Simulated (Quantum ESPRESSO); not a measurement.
# Strain and the band edges of LuSb (invented, zincblende type)

Wanted: volume and shear deformation potentials of LuSb (invented, zincblende type), with elastic constants from the same runs. The cell was relaxed beforehand at this level; its volume lies 29.9 % under that of the starting entry.

Main program and level: Quantum ESPRESSO 7.5; DFT PBEsol, scalar-relativistic, plane waves, PseudoDojo stringent norm-conserving pseudopotentials.

## 1. The starting structure

It takes space group F-43m (No. 216, cubic). The conventional cell has a = 6.748 Å, b = 6.748 Å, c = 6.748 Å, α = 90.00°, β = 90.00°, γ = 90.00°. Nearest to Lu lie 4 Sb at 2.92 Å. Sb has 4 Lu at 2.92 Å nearest. Farther neighbours are not listed.

## 2. Ground state

The self-consistent density of the unstrained cell, on which its band runs build.

Input file scf.in:

```
&CONTROL
  calculation = 'scf'
  prefix      = 'x'
  outdir      = './tmp'
  pseudo_dir  = './pseudo'
  tprnfor     = .true.
  tstress     = .true.
/
&SYSTEM
  ibrav       = 0
  nat         = 2
  ntyp        = 2
  ecutwfc     = 100.0
  occupations = 'fixed'
  nbnd        = 26
/
&ELECTRONS
  conv_thr         = 1.0d-12
  mixing_beta      = 0.7
  electron_maxstep = 100
/
ATOMIC_SPECIES
 Lu    174.9668  Lu.upf
 Sb    121.7600  Sb.upf
CELL_PARAMETERS angstrom
     0.000000000    3.374070134    3.374070134
     3.374070134    0.000000000    3.374070134
     3.374070134    3.374070134    0.000000000
ATOMIC_POSITIONS crystal
 Lu     0.000000000   0.000000000   0.000000000
 Sb     0.250000000   0.250000000   0.250000000
K_POINTS automatic
 6 6 6 0 0 0
```

Started as:

```sh
> OMP_NUM_THREADS=1 mpirun -n 4 pw.x -nk 4 -in scf.in > scf.out
```

Log:

```text
Program PWSCF v.7.5

     This program is part of the open-source Quantum ESPRESSO suite
     for quantum simulation of materials; please cite
         "P. Giannozzi et al., J. Phys.:Condens. Matter 21 395502 (2009);
         "P. Giannozzi et al., J. Phys.:Condens. Matter 29 465901 (2017);
         "P. Giannozzi et al., J. Chem. Phys. 152 154105 (2020);
     in publications or presentations arising from this work. More details at

     Message from routine setup:
[...]
Total force =     0.000000     Total SCF correction =     0.000000

     Computing stress (Cartesian axis) and pressure

          total   stress  (Ry/bohr**3)                   (kbar)     P=       -0.21
  -0.00000141   0.00000000  -0.00000000           -0.21        0.00       -0.00
   0.00000000  -0.00000141  -0.00000000            0.00       -0.21       -0.00
  -0.00000000   0.00000000  -0.00000141           -0.00        0.00       -0.21

     Writing all to output data dir ./tmp/x.save/ :
     XML data file, charge density, pseudopotentials, collected wavefunctions

   JOB DONE.
[key lines of the parts left out:]
!    total energy              =    -998.48812693 Ry
convergence has been achieved in  11 iterations
```

Run time: 26 s. Hardware: 4 MPI ranks of Arm Neoverse V1, shared host; peak memory 0.14 GiB.

Numbers from this step:

```yaml
free_energy: -13585.1230 eV
energy_per_atom: -6792.5615 eV
volume_per_atom: 38.41 Å³
pressure: -0.021 GPa
gap_on_the_ground_state_mesh: 1.454 eV
```

At this level the gap is 1.45 eV on the k-mesh of the self-consistent run, which can miss the band edges.

## 3. Effective masses

Central differences along 13 directions give the curvature at each extremum. Two step lengths are used, which the caption names.

Input file bands.in:

```
&CONTROL
  verbosity = 'high'
  calculation = 'bands'
  prefix      = 'x'
  outdir      = './tmp'
  pseudo_dir  = './pseudo'
/
&SYSTEM
  nbnd = 32
  ibrav       = 0
  nat         = 2
  ntyp        = 2
  ecutwfc     = 100.0
  occupations = 'fixed'
/
&ELECTRONS
  diago_full_acc = .true.
  diago_thr_init = 1.0d-9
  conv_thr         = 1.0d-12
  mixing_beta      = 0.7
  electron_maxstep = 100
/
ATOMIC_SPECIES
 Lu    174.9668  Lu.upf
 Sb    121.7600  Sb.upf
CELL_PARAMETERS angstrom
     0.000000000    3.374070134    3.374070134
     3.374070134    0.000000000    3.374070134
     3.374070134    3.374070134    0.000000000
ATOMIC_POSITIONS crystal
 Lu     0.000000000   0.000000000   0.000000000
 Sb     0.250000000   0.250000000   0.250000000
K_POINTS crystal
 106
   0.000000000 -0.500000000 -0.500000000 1
   0.000000000 -0.478520002 -0.478520002 1
   0.021479998 -0.500000000 -0.478520002 1
   0.021479998 -0.478520002 -0.500000000 1
   0.015188652 -0.484811348 -0.469622696 1
  -0.015188652 -0.484811348 -0.500000000 1
   0.015188652 -0.469622696 -0.484811348 1
  -0.015188652 -0.500000000 -0.484811348 1
      [... 98 more points cut here ...]
```

Started as:

```sh
> OMP_NUM_THREADS=1 mpirun -n 4 pw.x -nk 4 -in bands.in > bands.out
```

Log:

```text
[banner, memory and clock lines left out]
Program PWSCF v.7.5

     Atomic positions and unit cell read from directory:
     ./tmp/x.save/

     Message from routine setup:
     using ibrav=0 with symmetry is DISCOURAGED, use correct ibrav instead

     G-vector sticks info

     bravais-lattice index     =            0
     lattice parameter (alat)  =       9.0171  a.u.
     unit-cell volume          =     518.4286 (a.u.)^3
     number of atoms/cell      =            2
     number of atomic types    =            2
     number of electrons       =        48.00
[...]
k =-0.6767-0.0000 0.0000 (  8760 PWs)   bands (ev):

[...]
k =-0.7071 0.0304 0.0000 (  8756 PWs)   bands (ev):

[...]
k =-0.7071 0.0000 0.0304 (  8756 PWs)   bands (ev):

[...]
[... levels at further points cut ...]
          k =-0.6720-0.0351-0.0351 (  8771 PWs)   bands (ev):

[...]
3.5813   3.5835   3.5853   3.5855   3.5930   5.7297   7.9619   8.0204
     9.5009  10.5263  11.8708  12.1083  12.1369  15.8429  16.1554  18.0124

     XML data file, pseudopotentials, collected wavefunctions
```

Run time: 60 s. Hardware: 4 MPI ranks; peak memory 0.09 GiB.

This step gave:

* gap: 1.454 eV
* least direct gap at the extrema: 1.454 eV

Principal masses from central differences at 0.008 and 0.03 1/Å; none where several bands meet, where no mass tensor could be fitted or where the gap at the point is too small for a parabola; 0.04 and 0.08 1/Å away from Γ, extrapolated to zero step, since the plane-wave count jumps with k. Band extrema:

```
      band  point  k1   k2   k3  valleys in the zone  degeneracy  E - E_VBM (eV)  direct gap there (eV)  m1 (m_e)  m2 (m_e)  m3 (m_e)  DOS mass of one valley (m_e)  conductivity mass (m_e)  non-parabolicity (1/eV)
conduction      X   0  0.5  0.5                    3           1           1.454                  1.454      1.18      1.18      1.28                          1.21                     1.21                        -
   valence      X   0  0.5  0.5                    3           2               0                  1.454         -         -         -                             -                        -                        -
```

The refined gap is 1.454 eV, within a few meV of the value on the ground-state mesh. Spin–orbit coupling is left out, and with these heavy atoms it can move the edges and change the masses.

## 4. Ground state of the strained cell: uniform, +1 %

Uniform scaling of the cell gives the volume potentials and the stiffness against it.

The cell differs from the one that the last finished run ended in (a 4.772 → 4.819 Å, b 4.772 → 4.819 Å, c 4.772 → 4.819 Å).

scf.in, as its differences from that of step 2:

```diff
@@ -17,3 +17,3 @@
 &ELECTRONS
-  conv_thr         = 1.0d-12
+  conv_thr         = 1.0d-10
   mixing_beta      = 0.7
@@ -25,5 +25,5 @@
 CELL_PARAMETERS angstrom
-     0.000000000    3.374070134    3.374070134
-     3.374070134    0.000000000    3.374070134
-     3.374070134    3.374070134    0.000000000
+     0.000000000    3.407810835    3.407810835
+     3.407810835    0.000000000    3.407810835
+     3.407810835    3.407810835    0.000000000
 ATOMIC_POSITIONS crystal
```

Started as:

```sh
> OMP_NUM_THREADS=1 mpirun -n 4 pw.x -nk 4 -in scf.in > scf.out
```

Log:

```text
[banner, memory and clock lines left out]
Program PWSCF v.7.5

     Message from routine setup:
     using ibrav=0 with symmetry is DISCOURAGED, use correct ibrav instead

     G-vector sticks info

     bravais-lattice index     =            0
     lattice parameter (alat)  =       9.1073  a.u.
     unit-cell volume          =     534.1375 (a.u.)^3
     number of atoms/cell      =            2
     number of atomic types    =            2
     number of electrons       =        48.00
[...]
atom    2 type  2   force =     0.00000000   -0.00000000   -0.00000000

     Total force =     0.000000     Total SCF correction =     0.000000

     Computing stress (Cartesian axis) and pressure

          total   stress  (Ry/bohr**3)                   (kbar)     P=      -11.84
  -0.00008047  -0.00000000  -0.00000000          -11.84       -0.00       -0.00
  -0.00000000  -0.00008047  -0.00000000           -0.00      -11.84       -0.00
   0.00000000  -0.00000000  -0.00008047            0.00       -0.00      -11.84

     XML data file, charge density, pseudopotentials, collected wavefunctions
[key lines of the parts left out:]
!    total energy              =    -998.48749974 Ry
convergence has been achieved in  10 iterations
```

Run time: 22 s. Hardware: 4 MPI ranks; peak memory 0.3 GiB.

The run ends at a pressure of -1.18 GPa.

## 5. Strained cell: uniform, +1 %

The levels at the band extrema in this cell.

Input file bands.in:

```
&CONTROL
  verbosity = 'high'
  calculation = 'bands'
  prefix      = 'x'
  outdir      = './tmp'
  pseudo_dir  = './pseudo'
/
&SYSTEM
  nbnd = 31
  ibrav       = 0
  nat         = 2
  ntyp        = 2
  ecutwfc     = 100.0
  occupations = 'fixed'
/
&ELECTRONS
  diago_full_acc = .true.
  diago_thr_init = 1.0d-9
  conv_thr         = 1.0d-10
  mixing_beta      = 0.7
  electron_maxstep = 100
/
ATOMIC_SPECIES
 Lu    174.9668  Lu.upf
 Sb    121.7600  Sb.upf
CELL_PARAMETERS angstrom
     0.000000000    3.407810835    3.407810835
     3.407810835    0.000000000    3.407810835
     3.407810835    3.407810835    0.000000000
ATOMIC_POSITIONS crystal
 Lu     0.000000000   0.000000000   0.000000000
 Sb     0.250000000   0.250000000   0.250000000
K_POINTS crystal
 6
   0.000000000  0.500000000  0.500000000 1
   0.500000000  0.000000000  0.500000000 1
   0.500000000  0.500000000  0.000000000 1
   0.000000000  0.500000000  0.500000000 1
   0.500000000  0.000000000  0.500000000 1
   0.500000000  0.500000000  0.000000000 1
```

Started as:

```sh
> OMP_NUM_THREADS=1 mpirun -n 4 pw.x -nk 4 -in bands.in > bands.out
```

Log:

```text
[banner, memory and clock lines left out]
Program PWSCF v.7.5

     Atomic positions and unit cell read from directory:
     ./tmp/x.save/

     Message from routine setup:
     using ibrav=0 with symmetry is DISCOURAGED, use correct ibrav instead

     G-vector sticks info

     bravais-lattice index     =            0
     lattice parameter (alat)  =       9.1073  a.u.
     unit-cell volume          =     534.1375 (a.u.)^3
     number of atoms/cell      =            2
     number of atomic types    =            2
     number of electrons       =        48.00
[...]
9.1570  10.0652  11.5164  11.6475  11.6475  15.2897  15.6301

          k = 0.7071 0.0000 0.0000 (  8984 PWs)   bands (ev):

[...]
9.1570  10.0652  11.5164  11.6475  11.6475  15.2897  15.6301

     [... levels at further points cut ...]
          k = 0.0000 0.0000 0.7071 (  8984 PWs)   bands (ev):

[...]
-18.9662 -18.9468 -18.8641 -18.7795 -18.7795   0.4098   3.1296   3.1296
     3.1389   3.1389   3.1404   3.1425   3.1450   5.4098   7.6639   7.6639
     9.1570  10.0652  11.5164  11.6475  11.6475  15.2897  15.6301

     XML data file, pseudopotentials, collected wavefunctions
```

Elapsed: 4.3 s, on 4 MPI ranks; peak memory 0.3 GiB; 17 s of CPU time.

From the highest filled level of the list; bands 1 to 24 are filled. Levels at the listed points:

| k1 | k2 | k3 | band 22 (eV) | band 23 (eV) | band 24 (eV) | band 25 (eV) | band 26 (eV) | band 27 (eV) |
| --- | --- | --- | --- | --- | --- | --- | --- | --- |
| 0 | 0.5 | 0.5 | -2.254 | 0 | 0 | 1.493 | 2.401 | 3.853 |
| 0.5 | 0 | 0.5 | -2.254 | 0 | 0 | 1.493 | 2.401 | 3.853 |
| 0.5 | 0.5 | 0 | -2.254 | 0 | 0 | 1.493 | 2.401 | 3.853 |
| 0 | 0.5 | 0.5 | -2.254 | 0 | 0 | 1.493 | 2.401 | 3.853 |
| 0.5 | 0 | 0.5 | -2.254 | 0 | 0 | 1.493 | 2.401 | 3.853 |
| 0.5 | 0.5 | 0 | -2.254 | 0 | 0 | 1.493 | 2.401 | 3.853 |

## 6. Ground state of the strained cell: uniform, -1 %

The opposite sign, so that central differences cancel the even orders.

The cell differs from the one that the last finished run ended in (a 4.819 → 4.724 Å, b 4.819 → 4.724 Å, c 4.819 → 4.724 Å).

scf.in, as its differences from that of step 4:

```diff
@@ -25,5 +25,5 @@
 CELL_PARAMETERS angstrom
-     0.000000000    3.407810835    3.407810835
-     3.407810835    0.000000000    3.407810835
-     3.407810835    3.407810835    0.000000000
+     0.000000000    3.340329433    3.340329433
+     3.340329433    0.000000000    3.340329433
+     3.340329433    3.340329433    0.000000000
 ATOMIC_POSITIONS crystal
```

Started as:

```sh
> OMP_NUM_THREADS=1 mpirun -n 4 pw.x -nk 4 -in scf.in > scf.out
```

Log:

```text
[banner, memory and clock lines left out]
Program PWSCF v.7.5

     Message from routine setup:
     using ibrav=0 with symmetry is DISCOURAGED, use correct ibrav instead

     G-vector sticks info

     bravais-lattice index     =            0
     lattice parameter (alat)  =       8.9270  a.u.
     unit-cell volume          =     503.0307 (a.u.)^3
     number of atoms/cell      =            2
     number of atomic types    =            2
     number of electrons       =        48.00
[...]
atom    2 type  2   force =     0.00000000    0.00000000    0.00000000

     Total force =     0.000000     Total SCF correction =     0.000000

     Computing stress (Cartesian axis) and pressure

          total   stress  (Ry/bohr**3)                   (kbar)     P=       12.88
   0.00008754  -0.00000000  -0.00000000           12.88       -0.00       -0.00
  -0.00000000   0.00008754   0.00000000           -0.00       12.88        0.00
  -0.00000000   0.00000000   0.00008754           -0.00        0.00       12.88

     XML data file, charge density, pseudopotentials, collected wavefunctions
[key lines of the parts left out:]
!    total energy              =    -998.48744901 Ry
convergence has been achieved in   9 iterations
```

Run time: 21 s. Hardware: 4 MPI ranks; peak memory 0.3 GiB; 85 s of CPU time.

The run ends at a pressure of 1.29 GPa.

## 7. Strained cell: uniform, -1 %

bands.in, as its differences from that of step 5:

```diff
@@ -26,5 +26,5 @@
 CELL_PARAMETERS angstrom
-     0.000000000    3.407810835    3.407810835
-     3.407810835    0.000000000    3.407810835
-     3.407810835    3.407810835    0.000000000
+     0.000000000    3.340329433    3.340329433
+     3.340329433    0.000000000    3.340329433
+     3.340329433    3.340329433    0.000000000
 ATOMIC_POSITIONS crystal
```

Started as:

```sh
> OMP_NUM_THREADS=1 mpirun -n 4 pw.x -nk 4 -in bands.in > bands.out
```

Log:

```text
[banner, memory and clock lines left out]
Program PWSCF v.7.5

     Atomic positions and unit cell read from directory:
     ./tmp/x.save/

     Message from routine setup:
     using ibrav=0 with symmetry is DISCOURAGED, use correct ibrav instead

     G-vector sticks info

     bravais-lattice index     =            0
     lattice parameter (alat)  =       8.9270  a.u.
     unit-cell volume          =     503.0307 (a.u.)^3
     number of atoms/cell      =            2
     number of atomic types    =            2
     number of electrons       =        48.00
[...]
9.8147  10.8767  12.3585  12.4998  12.4998  16.5107  16.7324

          k = 0.7071 0.0000 0.0000 (  8480 PWs)   bands (ev):

[...]
9.8147  10.8767  12.3585  12.4998  12.4998  16.5107  16.7324

     [... levels at further points cut ...]
          k = 0.0000 0.0000 0.7071 (  8480 PWs)   bands (ev):

[...]
-18.2507 -18.2272 -18.0130 -17.9250 -17.9250   1.0789   4.0331   4.0331
     4.0400   4.0416   4.0416   4.0436   4.0514   6.0142   8.4045   8.4045
     9.8147  10.8767  12.3585  12.4998  12.4998  16.5107  16.7324

     XML data file, pseudopotentials, collected wavefunctions
```

Wall time 4.7 s (4 MPI ranks); peak memory 0.3 GiB; 19 s of CPU time.

From the highest filled level of the list; bands 1 to 24 are filled. Levels at the listed points:

```
 k1   k2   k3  band 22 (eV)  band 23 (eV)  band 24 (eV)  band 25 (eV)  band 26 (eV)  band 27 (eV)
  0  0.5  0.5         -2.39             0             0          1.41         2.472         3.954
0.5    0  0.5         -2.39             0             0          1.41         2.472         3.954
0.5  0.5    0         -2.39             0             0          1.41         2.472         3.954
  0  0.5  0.5         -2.39             0             0          1.41         2.472         3.954
0.5    0  0.5         -2.39             0             0          1.41         2.472         3.954
0.5  0.5    0         -2.39             0             0          1.41         2.472         3.954
```

## 8. Ground state of the strained cell: along z, +1 %

A stretch along z lowers the symmetry: it can split degenerate edges and shift valleys on the z axis against those on x and y.

The cell differs from the one that the last finished run ended in (a 4.724 → 4.796 Å, b 4.724 → 4.796 Å, c 4.724 → 4.772 Å, γ 60.0 → 59.7°).

scf.in, as its differences from that of step 6:

```diff
@@ -25,5 +25,5 @@
 CELL_PARAMETERS angstrom
-     0.000000000    3.340329433    3.340329433
-     3.340329433    0.000000000    3.340329433
-     3.340329433    3.340329433    0.000000000
+     0.000000000    3.374070134    3.407810835
+     3.374070134    0.000000000    3.407810835
+     3.374070134    3.374070134    0.000000000
 ATOMIC_POSITIONS crystal
```

Started as:

```sh
> OMP_NUM_THREADS=1 mpirun -n 4 pw.x -nk 4 -in scf.in > scf.out
```

Log:

```text
[banner, memory and clock lines left out]
Program PWSCF v.7.5

     Message from routine setup:
     using ibrav=0 with symmetry is DISCOURAGED, use correct ibrav instead

     G-vector sticks info

     bravais-lattice index     =            0
     lattice parameter (alat)  =       9.0623  a.u.
     unit-cell volume          =     523.6128 (a.u.)^3
     number of atoms/cell      =            2
     number of atomic types    =            2
     number of electrons       =        48.00
[...]
atom    2 type  2   force =     0.00000000    0.00000000    0.00000000

     Total force =     0.000000     Total SCF correction =     0.000000

     Computing stress (Cartesian axis) and pressure

          total   stress  (Ry/bohr**3)                   (kbar)     P=       -4.26
  -0.00002784   0.00000000  -0.00000000           -4.10        0.00       -0.00
  -0.00000000  -0.00002784  -0.00000000           -0.00       -4.10       -0.00
   0.00000000  -0.00000000  -0.00003121            0.00       -0.00       -4.59

     XML data file, charge density, pseudopotentials, collected wavefunctions
[key lines of the parts left out:]
!    total energy              =    -998.48805267 Ry
convergence has been achieved in  10 iterations
```

The job ended after 46 s (4 MPI ranks; peak memory 0.3 GiB; 3.1 min of CPU time).

The run ends at a pressure of -0.43 GPa.

## 9. Strained cell: along z, +1 %

bands.in, as its differences from that of step 7:

```diff
@@ -26,5 +26,5 @@
 CELL_PARAMETERS angstrom
-     0.000000000    3.340329433    3.340329433
-     3.340329433    0.000000000    3.340329433
-     3.340329433    3.340329433    0.000000000
+     0.000000000    3.374070134    3.407810835
+     3.374070134    0.000000000    3.407810835
+     3.374070134    3.374070134    0.000000000
 ATOMIC_POSITIONS crystal
```

Started as:

```sh
> OMP_NUM_THREADS=1 mpirun -n 4 pw.x -nk 4 -in bands.in > bands.out
```

Log:

```text
[banner, memory and clock lines left out]
Program PWSCF v.7.5

     Atomic positions and unit cell read from directory:
     ./tmp/x.save/

     Message from routine setup:
     using ibrav=0 with symmetry is DISCOURAGED, use correct ibrav instead

     G-vector sticks info

     bravais-lattice index     =            0
     lattice parameter (alat)  =       9.0623  a.u.
     unit-cell volume          =     523.6128 (a.u.)^3
     number of atoms/cell      =            2
     number of atomic types    =            2
     number of electrons       =        48.00
[...]
9.3602  10.3394  11.7949  11.9234  11.9234  15.6958  16.0021

          k = 0.7107 0.0000 0.0000 (  8840 PWs)   bands (ev):

[...]
9.3771  10.3234  11.7905  11.9191  11.9347  15.6817  15.9871

     [... levels at further points cut ...]
          k = 0.0000 0.0000 0.7036 (  8840 PWs)   bands (ev):

[...]
-18.7317 -18.7113 -18.5894 -18.5043 -18.5043   0.6225   3.4250   3.4250
     3.4332   3.4332   3.4356   3.4364   3.4427   5.5833   7.9307   7.9307
     9.3602  10.3394  11.7949  11.9234  11.9234  15.6958  16.0021

     XML data file, pseudopotentials, collected wavefunctions
```

It took 4.6 s on 4 MPI ranks; peak memory 0.3 GiB.

From the highest filled level of the list; bands 1 to 24 are filled. Levels at the listed points:

| k1 | k2 | k3 | band 22 (eV) | band 23 (eV) | band 24 (eV) | band 25 (eV) | band 26 (eV) | band 27 (eV) |
| --- | --- | --- | --- | --- | --- | --- | --- | --- |
| 0 | 0.5 | 0.5 | -2.313 | -0.0461 | -0.0339 | 1.446 | 2.393 | 3.86 |
| 0.5 | 0 | 0.5 | -2.313 | -0.0461 | -0.0339 | 1.446 | 2.393 | 3.86 |
| 0.5 | 0.5 | 0 | -2.347 | 0 | 0 | 1.429 | 2.409 | 3.864 |
| 0 | 0.5 | 0.5 | -2.313 | -0.0461 | -0.0339 | 1.446 | 2.393 | 3.86 |
| 0.5 | 0 | 0.5 | -2.313 | -0.0461 | -0.0339 | 1.446 | 2.393 | 3.86 |
| 0.5 | 0.5 | 0 | -2.347 | 0 | 0 | 1.429 | 2.409 | 3.864 |

[end of part 1 of 2]

[Launcher and loader lines and one remark on files are left out of these logs.]

[Logs are printed without paths, hosts, clocks, repeated set-up lines and the standing remarks that a program may print on its own settings, such as how far it seeks lower states.]

[Hosts, paths, dates, database ids (printed as entryN), source tags and the programs' standing remarks are cut or masked in the printed files.]
